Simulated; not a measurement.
# Electron–phonon scattering in ordered AlRh, part 3 of 4

Each step names its level of theory.

So far. Step 4 (Relaxing tightly for phonons): The largest force is now zero by symmetry and the largest stress component 0.0042 GPa, small enough for phonons. Step 5 (Phonons by linear response: q 2×2×2, k 6×6×6): Among the solved wavevectors the lowest mode, translations apart, is 140 cm⁻¹, so these are real on this k mesh. The relaxed cell has a = 2.948 Å (conventional setting).

The structure was built from a prototype and need not be the compound's stable phase.

**6. Electron–phonon run: q 2×2×2, k 6×6×6, scattering 8×8×8**

Level of this step: DFT LDA, scalar-relativistic, plane waves, PAW.

The cheapest meshes give a first estimate and the cost of a run.

File input.yaml:

```yaml
crystal:
  lattice:
    - [2.9483225585, 0.0, 0.0]
    - [0.0, 2.9483225585, 0.0]
    - [0.0, 0.0, 2.9483170858]
  atoms:
    - { symbol: Al, position: [0.0, 0.0, 0.0] }
    - { symbol: Rh, position: [0.5, 0.5, 0.5] }
kpoints:
  mp_grid: { grid: [6, 6, 6] }
hamiltonian:
  xc: lda
scf:
  occupations: { method: methfessel_paxton, width: 0.2 }
output:
  eigenvalues: true
phonons:
  method: dfpt
  qmesh: [2, 2, 2]
  temperatures: { t_max: 1000, t_step: 50 }
  qpath:
    path:
      - [[0.0, 0.0, 0.0], [0.0, 0.50000031, 0.0], [0.50000031, 0.50000031, 0.0], [0.0, 0.0, 0.0], [0.50000031, 0.50000031, 0.49999938], [0.0, 0.50000031, 0.0]]
      - [[0.50000031, 0.50000031, 0.49999938], [0.50000031, 0.50000031, 0.0]]
    npoints: 10
  electrical_resistivity:
    mesh: [8, 8, 8]
    temperatures: [20.0, 50.0, 77.0, 100.0, 150.0, 200.0, 300.0, 400.0, 600.0, 800.0]
  electron_occupations: "off"
```

Command:

```bash
$ dft run input.yaml --threads 4 --pin off --max-ram 8192MiB --backend cpu --events-out ev --progress --plain --runs-dir out
```

Numbers of over 12 decimals in the logs are rounded to 6 here.

The log of the run:

```text
[...]
Crystal: 2 atoms, lattice volume = 25.629 Å³
Basis set: ecut = 420 eV, 485 PW (Γ), exchange–correlation on 40×40×40 points (8 copies of the dense FFT grid, shifted against one another)
Bands: 14, of which v1, the nominal top of the filled ones, is band 10 counted from 1 (9 counted from 0)
Symmetry: 48 space group operations
k-points: 20 of 216
[...]
SCF iter   1: F=—  HF=-6793.748848 eV  |F-HF|=—  |Δ(HF+E_count)|=         —  Δρ=7.81e-3  dr2=1.13e-2  ethr=1.77e-3  ⟨swp⟩=4.4  Hψ=1367  notcnv=0
[...]
SCF iter   7: F=-6793.746591 eV  HF=-6793.746591 eV  |F-HF|=0.00e0  |Δ(HF+E_count)|=  9.09e-12  S|Δr|=    0.00e0  Δρ=5.57e-8  dr2=5.66e-13  ethr=1.00e-12  ⟨swp⟩=5.5  Hψ=1137  notcnv=0
SCF 1 converged in 7 iterations: F = -6793.746591 eV  dr2 = 5.66e-13
[...]
SCF iter   3: F=-6793.746591 eV  HF=-6793.746591 eV  |F-HF|=1.82e-12  |Δ(HF+E_count)|=  1.82e-12  S|Δr|=    0.00e0  Δρ=6.24e-8  dr2=7.96e-13  ethr=1.00e-12  ⟨swp⟩=1.0  Hψ=643  notcnv=0
SCF 2 converged in 3 iterations: F = -6793.746591 eV  dr2 = 7.96e-13
[...]
SCF iter   1: F=—  HF=-6793.748848 eV  |F-HF|=—  |Δ(HF+E_count)|=         —  Δρ=7.81e-3  dr2=1.13e-2  ethr=1.77e-3  ⟨swp⟩=4.4  Hψ=1367  notcnv=0
[...]
SCF iter   7: F=-6793.746591 eV  HF=-6793.746591 eV  |F-HF|=1.82e-12  |Δ(HF+E_count)|=  9.09e-12  S|Δr|=    0.00e0  Δρ=5.65e-8  dr2=5.82e-13  ethr=1.00e-12  ⟨swp⟩=3.0  Hψ=620  notcnv=0
SCF 3 converged in 7 iterations: F = -6793.746591 eV  dr2 = 5.82e-13
[...]
SCF converged after 7 iterations
[...]
Free energy (F): -6793.746591 eV
[...]
Internal energy: -6793.750391 eV  (E = F + TS)
E sigma→0 (E₀):  -6793.747541 eV
Entropy (-TS):   0.003800 eV (1.900 meV/atom)
Fermi energy:    17.553672 eV
[...]
--- Band table (eV; the first three rows and the last of 20) ---
  k-point 0: bands = [... 6 lower, 12.2496, 15.6879, 15.6879, 15.6879, 22.5369, 22.5369, 22.5369, 27.1560]
  k-point 1: bands = [... 6 lower, 12.4132, 15.2056, 15.2056, 15.7426, 20.4126, 23.4468, 23.4468, 26.2819]
  k-point 2: bands = [... 6 lower, 12.7713, 14.4348, 14.4348, 15.8548, 18.2270, 24.7621, 25.4992, 25.4992]
  k-point 19: bands = [... 6 lower, 11.3434, 16.9845, 16.9845, 19.2614, 20.2835, 20.2835, 20.2835, 24.4112]
[...]
ASR residual: 6.024e-5 → 0.000e0 eV/Å²; symmetrization residual: 6.082e-8 eV/Å²
  ASR residual per site (eV/Å²): 2.85e-7 6.02e-5
  Γ frequencies (cm⁻¹): 0.00 0.00 0.00 294.72 294.72 294.72
--- Phonons (arbitrary-q DFPT): 4 irreducible q on the 2×2×2 mesh ---
[...]
interpolated dispersion: 62 rows × 6 modes
[...]
--- Electrical resistivity: potentials and phonons of a 2×2×2 supercell ---
  scattering by harmonic phonons alone, with no dipole-dipole term; scattering by other electrons, impurities, surfaces and spin disorder is left out, and so is spin–orbit coupling
  the resistivity is that of a variational response, whose dependence on the energy is improved iteratively
  at the Fermi level of each mesh (of a tensor a third of its trace):
           mesh   spin    states/(eV spin)  plasma energy (eV)         λ      λ_tr    ħω_log (meV)
          8×8×8                     0.2235              3.9721    0.1088    0.1118          21.580
          4×4×4                     0.4773              4.6144    0.2194    0.3200          23.142
  resistivity on the deck's mesh, µΩ·cm:
     T (K)       trace/3  mesh converged            xx            yy            zz    lowest order   relaxation time
     20.00     1.2854e-3              no     1.2854e-3     1.2854e-3     1.2854e-3       2.7851e-3         2.2390e-3
     50.00     1.4416e-1              no     1.4416e-1     1.4416e-1     1.4416e-1       2.6817e-1         1.5933e-1
     77.00     6.1858e-1              no     6.1858e-1     6.1858e-1     6.1858e-1       9.2194e-1         6.1367e-1
    100.00      1.2056e0              no      1.2056e0      1.2056e0      1.2056e0        1.6238e0          1.1534e0
    150.00      2.7092e0              no      2.7092e0      2.7092e0      2.7092e0        3.3026e0          2.5383e0
    200.00      4.2797e0              no      4.2797e0      4.2797e0      4.2797e0        5.0228e0          3.9918e0
    300.00      7.3296e0              no      7.3296e0      7.3296e0      7.3296e0        8.4949e0          6.8199e0
    400.00      1.0267e1              no      1.0267e1      1.0267e1      1.0267e1        1.2231e1          9.5435e0
    600.00      1.5980e1              no      1.5980e1      1.5980e1      1.5980e1        2.1249e1          1.4819e1
    800.00      2.1505e1              no      2.1505e1      2.1505e1      2.1505e1        3.2148e1          1.9882e1
  mean free path at 20 K (of a tensor a third of its trace): 274323 nm by what each carries, 163450 by the Fermi surface alone
  Hall coefficient in a weak field at 20 K (a third of the trace): 2.730e-10 m³/C (how far it moves between the two finest meshes is not known); by each state's relaxation time: -3.578e-10 m³/C; by a constant relaxation time: 6.845e-11 m³/C
[...]
the resistivity times a path that all electrons share, by the Fermi surface of the deck's mesh alone (a third of the trace): 2.101e-15 Ω·m²
  not converged in the mesh (λ; λ_tr; the resistivity at 20 K by 18.16 %; the resistivity at 50 K by 66.43 %; the resistivity at 77 K by 53.02 %; the resistivity at 100 K by 49.59 %; the resistivity at 150 K by 47.86 %; the resistivity at 200 K by 46.18 %; the resistivity at 300 K by 40.18 %; the resistivity at 400 K by 33.14 %; the resistivity at 600 K by 21.84 %; the resistivity at 800 K by 15.03 %): between neighb [...]
  vibrations of 8 cells: unjudged by the run; compare a larger repeat
  the changes of the potential over all sites missed a rigid shift's by 0.00 % (the site terms' by 0.01 %)
  between the force constants' wavevectors the phonons are obtained by Fourier interpolation alone: phonons.electron_occupations is off
```

It took 9.8 s on 4 threads of Arm Neoverse V2, shared host; peak memory 0.46 GiB; 33 s of CPU time.

Numbers from this step:

| Property | Result |
| --- | --- |
| resistivity at 300 K | 7.33 μΩ cm |
| coupling constant λ | 0.1088 |
| density of states at the Fermi level | 0.2235 states/eV a spin and cell |
| log mean phonon energy ħω_log | 21.58 meV |
| transport coupling constant λ_tr | 0.1118, 0.1118, 0.1118 (xx, yy, zz) |
| Drude plasma energy | 3.972, 3.972, 3.972 eV (xx, yy, zz) |
| resistivity times mean free path | 21.01, 21.01, 21.01 × 10⁻¹⁶ Ω m² (xx, yy, zz) |
| second-moment phonon energy ħω₂ | 24.8 meV, from the broadened α²F curve |
| coupling λ by branch | 0.0523, 0.0178, 0.0191, 0.00394, 0.00552, 0.0101 (branches by rank of frequency) |

The Eliashberg function α²F has structure finer than the step of the table below, so its rows give means over 2 meV, whole bins alone (the curve runs from 0.192 to 49.0 meV). Peaks (meV: height): α²F 19.4: 0.191, 22.9: 0.143, 37.5: 0.0451; α²F tr 19.4: 0.128, 22.9: 0.152, 39.8: 0.0449, 44.4: 0.065.

The Eliashberg function α²F by phonon energy; means over each step:

| phonon energy (meV) | α²F | α²F tr |
| --- | --- | --- |
| 2 | 0 | 0 |
| 4 | 6.3e-5 | 1.9e-5 |
| 6 | 3.7e-4 | 1.7e-4 |
| 8 | 0.00165 | 7.8e-4 |
| 10 | 0.00427 | 0.00211 |
| 12 | 0.00880 | 0.00510 |
| 14 | 0.0147 | 0.0118 |
| 16 | 0.0234 | 0.0278 |
| 18 | 0.0838 | 0.0931 |
| 20 | 0.151 | 0.119 |
| 22 | 0.0977 | 0.0942 |
| 24 | 0.0391 | 0.0536 |
| 26 | 0.00238 | 0.00638 |
| 28 | 7.5e-5 | 2.9e-4 |
| 30 | 0 | 0 |
| 32 | 4.4e-5 | 4.7e-5 |
| 34 | 0.00551 | 0.00710 |
| 36 | 0.0264 | 0.0309 |
| 38 | 0.0336 | 0.0339 |
| 40 | 0.0255 | 0.0313 |
| 42 | 0.0320 | 0.0341 |
| 44 | 0.0402 | 0.0561 |
| 46 | 0.0267 | 0.0550 |
| 48 | 0.0108 | 0.0329 |

Resistivity, by row:

| T (K) | ρ_xx (μΩ cm) | ρ_yy | ρ_zz | ρ by Ziman's lowest order, mean | ρ by relaxation times, mean | within 2 % of the coarser mesh |
| --- | --- | --- | --- | --- | --- | --- |
| 20 | 0.001285 | 0.001285 | 0.001285 | 0.002785 | 0.002239 | no |
| 50 | 0.1442 | 0.1442 | 0.1442 | 0.2682 | 0.1593 | no |
| 77 | 0.6186 | 0.6186 | 0.6186 | 0.9219 | 0.6137 | no |
| 100 | 1.206 | 1.206 | 1.206 | 1.624 | 1.153 | no |
| 150 | 2.709 | 2.709 | 2.709 | 3.303 | 2.538 | no |
| 200 | 4.28 | 4.28 | 4.28 | 5.023 | 3.992 | no |
| 300 | 7.33 | 7.33 | 7.33 | 8.495 | 6.82 | no |
| 400 | 10.27 | 10.27 | 10.27 | 12.23 | 9.544 | no |
| 600 | 15.98 | 15.98 | 15.98 | 21.25 | 14.82 | no |
| 800 | 21.5 | 21.5 | 21.5 | 32.15 | 19.88 | no |

By its own test the run is not converged in the mesh. λ = 0.109 and 7.33 μΩ cm at 300 K. The run's own test puts 40 % between its two finest meshes on the component of the resistivity at 300 K that moves most, so it is not converged. By the run's own test λ moves by 102 % between its two finest scattering meshes.

**7. Resistivity: q 2×2×2, k 8×8×8, scattering 12×12×12**

The next rung changes the k mesh of the density and its response; the scattering mesh, which samples the Fermi surface.

Edit input.yaml of step 6 so:

```diff
@@ -9,3 +9,3 @@
 kpoints:
-  mp_grid: { grid: [6, 6, 6] }
+  mp_grid: { grid: [8, 8, 8] }
 hamiltonian:
@@ -26,4 +26,3 @@
   electrical_resistivity:
-    mesh: [8, 8, 8]
+    mesh: [12, 12, 12]
     temperatures: [20.0, 50.0, 77.0, 100.0, 150.0, 200.0, 300.0, 400.0, 600.0, 800.0]
-  electron_occupations: "off"
```

The log of the run:

```text
[...]
Crystal: 2 atoms, lattice volume = 25.629 Å³
Basis set: ecut = 420 eV, 485 PW (Γ), exchange–correlation on 40×40×40 points (8 copies of the dense FFT grid, shifted against one another)
Bands: 14, of which v1, the nominal top of the filled ones, is band 10 counted from 1 (9 counted from 0)
Symmetry: 48 space group operations
k-points: 35 of 512
[...]
400.00      8.1256e0              no      8.1256e0      8.1256e0      8.1256e0        9.1145e0          7.4899e0
    600.00      1.2579e1              no      1.2579e1      1.2579e1      1.2579e1        1.5039e1          1.1594e1
    800.00      1.6843e1              no      1.6843e1      1.6843e1      1.6843e1        2.2009e1          1.5508e1
[...]
vibrations of 8 cells: unjudged by the run; compare a larger repeat
[...]
[key lines of the parts left out:]
SCF converged after 7 iterations
Free energy (F): -6793.741928 eV
Fermi energy:    17.501606 eV
```

Elapsed: 18 s, on 4 threads; peak memory 0.49 GiB.

Numbers from this step:

```yaml
zero_point_energy: 0.08925 eV/cell
highest_frequency_solved_or_plainly_interpolated: 392.6 cm⁻¹
debye_temperature_second_moment: 473 K
resistivity_at_300_k: 5.82 μΩ cm
coupling_constant_lambda: 0.1166
density_of_states_at_the_fermi_level: 0.2267 states/eV a spin and cell
log_mean_phonon_energy_omega_log: 21.32 meV
transport_coupling_constant_lambda_tr: 0.1138, 0.1138, 0.1138 (xx, yy, zz)
drude_plasma_energy: 4.448, 4.448, 4.448 eV (xx, yy, zz)
resistivity_times_mean_free_path: 18.64, 18.64, 18.64 × 10⁻¹⁶ Ω m² (xx, yy, zz)
coupling_lambda_by_branch: 0.0566, 0.019, 0.0196, 0.00422, 0.00579, 0.0114 (branches by rank of frequency)
```

The Eliashberg function α²F has structure finer than the step of the table below, so its rows give means over 1 meV, whole bins alone (the curve runs from 0.19 to 48.5 meV). Peaks (meV: height): α²F 19.2: 0.156, 23.0: 0.133, 36.3: 0.0537, 43.5: 0.0497; α²F tr 18.8: 0.124, 23.0: 0.136, 44.3: 0.0608.

The Eliashberg function α²F by phonon energy; means over each step:

| phonon energy (meV) | α²F | α²F tr |
| --- | --- | --- |
| 2 | 0 | 0 |
| 3 | 4.6e-5 | 0 |
| 4 | 1.4e-4 | 3.2e-5 |
| 5 | 5.2e-4 | 1.7e-4 |
| 6 | 0.00125 | 4.3e-4 |
| 7 | 0.00229 | 7.6e-4 |
| 8 | 0.00363 | 0.00126 |
| 9 | 0.00496 | 0.00196 |
| 10 | 0.00594 | 0.00284 |
| 11 | 0.00738 | 0.00420 |
| 12 | 0.00920 | 0.00604 |
| 13 | 0.0118 | 0.00896 |
| 14 | 0.0150 | 0.0134 |
| 15 | 0.0178 | 0.0191 |
| 16 | 0.0223 | 0.0298 |
| 17 | 0.0378 | 0.0585 |
| 18 | 0.0873 | 0.104 |
| 19 | 0.150 | 0.121 |
| 20 | 0.139 | 0.110 |
| 21 | 0.117 | 0.0868 |
| 22 | 0.0925 | 0.0771 |
| 23 | 0.113 | 0.116 |
| 24 | 0.0528 | 0.0565 |
| 25 | 0.00966 | 0.0137 |
| 26 | 0.00277 | 0.00604 |
| 27 | 0.00107 | 0.00261 |
| 28 | 7.0e-5 | 1.8e-4 |
| 29 | 0 | 0 |
| 30 | 0 | 0 |
| 31 | 0 | 0 |
| 32 | 3.6e-5 | 1.8e-5 |
| 33 | 0.00244 | 0.00181 |
| 34 | 0.00721 | 0.00785 |
| 35 | 0.0146 | 0.0227 |
| 36 | 0.0382 | 0.0365 |
| 37 | 0.0377 | 0.0325 |
| 38 | 0.0313 | 0.0339 |
| 39 | 0.0287 | 0.0328 |
| 40 | 0.0283 | 0.0313 |
| 41 | 0.0290 | 0.0296 |
| 42 | 0.0347 | 0.0346 |
| 43 | 0.0430 | 0.0473 |
| 44 | 0.0445 | 0.0593 |
| 45 | 0.0376 | 0.0594 |
| 46 | 0.0294 | 0.0548 |
| 47 | 0.0201 | 0.0463 |

By its own test the run is not converged in the mesh. λ = 0.117 and 5.82 μΩ cm at 300 K, against 0.109 and 7.33 in the run with q 2×2×2, k 6×6×6, scattering 8×8×8 (+7.2 % and -20.6 %). The run's own test puts 76 % between its two finest meshes on the component of the resistivity at 300 K that moves most, more than that change. By the run's own test λ moves by 15 % between its two finest scattering meshes.

**8. Resistivity: finite displacements, step 0.005 Å**

Finite displacements in a supercell are the other road to force constants and couplings; here with the base functional.

input.yaml, the sections that differ from step 7:

```yaml
kpoints:
  mp_grid: { grid: [6, 6, 6] }
phonons:
  method: fd
  supercell: [2, 2, 2]
  temperatures: { t_max: 1000, t_step: 50 }
  qpath:
    path:
      - [[0.0, 0.0, 0.0], [0.0, 0.50000031, 0.0], [0.50000031, 0.50000031, 0.0], [0.0, 0.0, 0.0], [0.50000031, 0.50000031, 0.49999938], [0.0, 0.50000031, 0.0]]
      - [[0.50000031, 0.50000031, 0.49999938], [0.50000031, 0.50000031, 0.0]]
    npoints: 10
  electrical_resistivity:
    mesh: [8, 8, 8]
    temperatures: [20.0, 50.0, 77.0, 100.0, 150.0, 200.0, 300.0, 400.0, 600.0, 800.0]
  electron_occupations: "off"
  amplitude: 0.005
# crystal, hamiltonian, scf, output: as in step 7
```

The log of the run:

```text
[...]
Crystal: 16 atoms, lattice volume = 205.028 Å³
Basis set: ecut = 420 eV, 3959 PW (Γ)
Bands: 112, of which v1, the nominal top of the filled ones, is band 80 counted from 1 (79 counted from 0)
Symmetry: 384 space group operations
k-points: 4 of 27
[...]
SCF iter   1: F=—  HF=-54349.972715 eV  |F-HF|=—  |Δ(HF+E_count)|=         —  Δρ=3.70e-8  dr2=2.55e-12  ethr=1.56e-12  ⟨swp⟩=3.0  Hψ=1105  notcnv=0  defer=4
[...]
SCF iter   2: F=-54349.972715 eV  HF=-54349.972715 eV  |F-HF|=2.18e-11  |Δ(HF+E_count)|=  1.46e-11  S|Δr|=    0.00e0  Δρ=1.71e-8  dr2=5.19e-13  ethr=1.00e-12  ⟨swp⟩=9.8  Hψ=1207  notcnv=0
SCF 1 converged in 2 iterations: F = -54349.972715 eV  dr2 = 5.19e-13
[...]
Crystal: 2 atoms, lattice volume = 25.629 Å³
Basis set: ecut = 420 eV, 485 PW (Γ), exchange–correlation on 40×40×40 points (8 copies of the dense FFT grid, shifted against one another)
Bands: 14, of which v1, the nominal top of the filled ones, is band 10 counted from 1 (9 counted from 0)
Symmetry: 48 space group operations
k-points: 20 of 216
[...]
SCF iter   2: F=-6793.746591 eV  HF=-6793.746591 eV  |F-HF|=3.64e-12  |Δ(HF+E_count)|=   5.78e-9  S|Δr|=    0.00e0  Δρ=1.07e-7  dr2=2.56e-12  ethr=1.00e-12  ⟨swp⟩=5.3  Hψ=1092  notcnv=0
SCF 2 converged in 2 iterations: F = -6793.746591 eV  dr2 = 2.56e-12
[...]
Symmetry: 8 space group operations
k-points: 6 of 27 (time reversal used)
[...]
SCF iter   7: F=-54349.972594 eV  HF=-54349.972594 eV  |F-HF|=0.00e0  |Δ(HF+E_count)|=  7.28e-11  S|Δr|=    0.00e0  Δρ=6.39e-8  dr2=1.25e-11  ethr=1.00e-12  ⟨swp⟩=3.8  Hψ=2793  notcnv=0
SCF 3 converged in 7 iterations: F = -54349.972594 eV  dr2 = 1.25e-11
[...]
SCF iter   7: F=-54349.972558 eV  HF=-54349.972558 eV  |F-HF|=1.46e-11  |Δ(HF+E_count)|=  1.46e-11  S|Δr|=    0.00e0  Δρ=1.05e-7  dr2=1.19e-11  ethr=1.00e-12  ⟨swp⟩=5.0  Hψ=2457  notcnv=0
SCF 4 converged in 7 iterations: F = -54349.972558 eV  dr2 = 1.19e-11
[...]
Basis set: ecut = 420 eV, 485 PW (Γ)
[...]
SCF iter   1: F=—  HF=-6793.748846 eV  |F-HF|=—  |Δ(HF+E_count)|=         —  Δρ=7.81e-3  dr2=1.13e-2  ethr=1.77e-3  ⟨swp⟩=4.4  Hψ=1367  notcnv=0
[...]
SCF iter   6: F=-6793.746589 eV  HF=-6793.746589 eV  |F-HF|=1.27e-11  |Δ(HF+E_count)|=  8.55e-11  S|Δr|=    0.00e0  Δρ=1.01e-6  dr2=4.38e-11  ethr=1.25e-12  ⟨swp⟩=2.6  Hψ=614  notcnv=0
SCF 5 converged in 6 iterations: F = -6793.746589 eV  dr2 = 4.38e-11
[...]
SCF converged after 2 iterations
[...]
Free energy (F): -54349.972715 eV
[...]
Internal energy: -54350.003114 eV  (E = F + TS)
E sigma→0 (E₀):  -54349.980315 eV
Entropy (-TS):   0.030399 eV (1.900 meV/atom)
Fermi energy:    17.553672 eV
[...]
--- Band table (eV) ---
  k-point 0: bands = [... 76 lower, 15.9123, 16.9027, 16.9027, 16.9027, 16.9845, 16.9845, 17.7649, 17.7649, ... 28 higher]
  k-point 1: bands = [... 76 lower, 16.7714, 16.7714, 16.9230, 16.9639, 17.4366, 17.4366, 17.7203, 17.7203, ... 28 higher]
  k-point 2: bands = [... 76 lower, 15.5065, 16.3086, 16.3086, 17.7423, 17.7423, 17.7880, 18.0057, 18.2872, ... 28 higher]
  k-point 3: bands = [... 76 lower, 14.9900, 15.1419, 15.1419, 15.5807, 19.0264, 19.0264, 19.0264, 19.2058, ... 28 higher]
--- Phonons: 2 displaced members + reference (amplitude 0.005 Å, Σ member SCF iterations 14) ---
  symmetry images taken by strict's conditions (phonons.symmetry_images: auto; settled by the scattering of the electrons by the phonons, which is asked for)
  ASR residual: 2.199e-4 → 0.000e0 eV/Å²; symmetrization residual: 5.295e-5 eV/Å²
  largest component of a force at the reference: 3.4e-28 eV/Å
  ASR residual per site (eV/Å²): 2.20e-4 1.63e-4
  Γ frequencies (cm⁻¹): 0.00 0.00 0.00 294.72 294.72 294.72
[...]
--- Electrical resistivity: potentials and phonons of a 2×2×2 supercell ---
[...]
at the Fermi level of each mesh (of a tensor a third of its trace):
[...]
8×8×8                     0.2235              3.9721    0.1089    0.1118          21.580
          4×4×4                     0.4773              4.6144    0.2194    0.3201          23.142
  resistivity on the deck's mesh, µΩ·cm:
[...]
20.00     1.2856e-3              no     1.2856e-3     1.2856e-3     1.2856e-3       2.7854e-3         2.2393e-3
     50.00     1.4417e-1              no     1.4417e-1     1.4417e-1     1.4417e-1       2.6819e-1         1.5934e-1
     77.00     6.1864e-1              no     6.1864e-1     6.1864e-1     6.1864e-1       9.2201e-1         6.1372e-1
    100.00      1.2057e0              no      1.2057e0      1.2057e0      1.2057e0        1.6240e0          1.1535e0
    150.00      2.7094e0              no      2.7094e0      2.7094e0      2.7094e0        3.3029e0          2.5385e0
    200.00      4.2800e0              no      4.2800e0      4.2800e0      4.2800e0        5.0233e0          3.9921e0
    300.00      7.3302e0              no      7.3302e0      7.3302e0      7.3302e0        8.4956e0          6.8204e0
    400.00      1.0268e1              no      1.0268e1      1.0268e1      1.0268e1        1.2232e1          9.5443e0
    600.00      1.5981e1              no      1.5981e1      1.5981e1      1.5981e1        2.1251e1          1.4821e1
    800.00      2.1506e1              no      2.1506e1      2.1506e1      2.1506e1        3.2151e1          1.9884e1
[...]
vibrations of 8 cells: unjudged by the run; compare a larger repeat
[...]
```

Run time: 10 s. Hardware: 4 threads; peak memory 0.72 GiB.

Numbers from this step:

```yaml
zero_point_energy: 0.08951 eV/cell
highest_frequency_solved_or_plainly_interpolated: 396.9 cm⁻¹
debye_temperature_second_moment: 475 K
resistivity_at_300_k: 7.33 μΩ cm
coupling_constant_lambda: 0.1089
density_of_states_at_the_fermi_level: 0.2235 states/eV a spin and cell
log_mean_phonon_energy_omega_log: 21.58 meV
transport_coupling_constant_lambda_tr: 0.1118, 0.1118, 0.1118 (xx, yy, zz)
drude_plasma_energy: 3.972, 3.972, 3.972 eV (xx, yy, zz)
resistivity_times_mean_free_path: 21.01, 21.01, 21.01 × 10⁻¹⁶ Ω m² (xx, yy, zz)
coupling_lambda_by_branch: 0.0524, 0.0178, 0.0191, 0.00394, 0.00552, 0.0102 (branches by rank of frequency)
```

Resistivity, by row:

| T (K) | ρ_xx (μΩ cm) | ρ_yy | ρ_zz | ρ by Ziman's lowest order, mean | ρ by relaxation times, mean | within 2 % of the coarser mesh |
| --- | --- | --- | --- | --- | --- | --- |
| 20 | 0.001286 | 0.001286 | 0.001286 | 0.002785 | 0.002239 | no |
| 50 | 0.1442 | 0.1442 | 0.1442 | 0.2682 | 0.1593 | no |
| 77 | 0.6186 | 0.6186 | 0.6186 | 0.922 | 0.6137 | no |
| 100 | 1.206 | 1.206 | 1.206 | 1.624 | 1.154 | no |
| 150 | 2.709 | 2.709 | 2.709 | 3.303 | 2.538 | no |
| 200 | 4.28 | 4.28 | 4.28 | 5.023 | 3.992 | no |
| 300 | 7.33 | 7.33 | 7.33 | 8.496 | 6.82 | no |
| 400 | 10.27 | 10.27 | 10.27 | 12.23 | 9.544 | no |
| 600 | 15.98 | 15.98 | 15.98 | 21.25 | 14.82 | no |
| 800 | 21.51 | 21.51 | 21.51 | 32.15 | 19.88 | no |

By its own test the run is not converged in the mesh. λ = 0.109 and 7.33 μΩ cm at 300 K, against 0.109 and 7.33 in the run with q 2×2×2, k 6×6×6, scattering 8×8×8 (+0.1 % and +0.0 %). By the run's own test λ moves by 102 % between its two finest scattering meshes.

[end of part 3 of 4]

[Logs are printed without paths, hosts, clocks, repeated set-up lines and the standing remarks that a program may print on its own settings, such as how far it seeks lower states.]

[Hosts, paths, dates, database ids (printed as entryN), source tags and the programs' standing remarks are cut or masked in the printed files.]
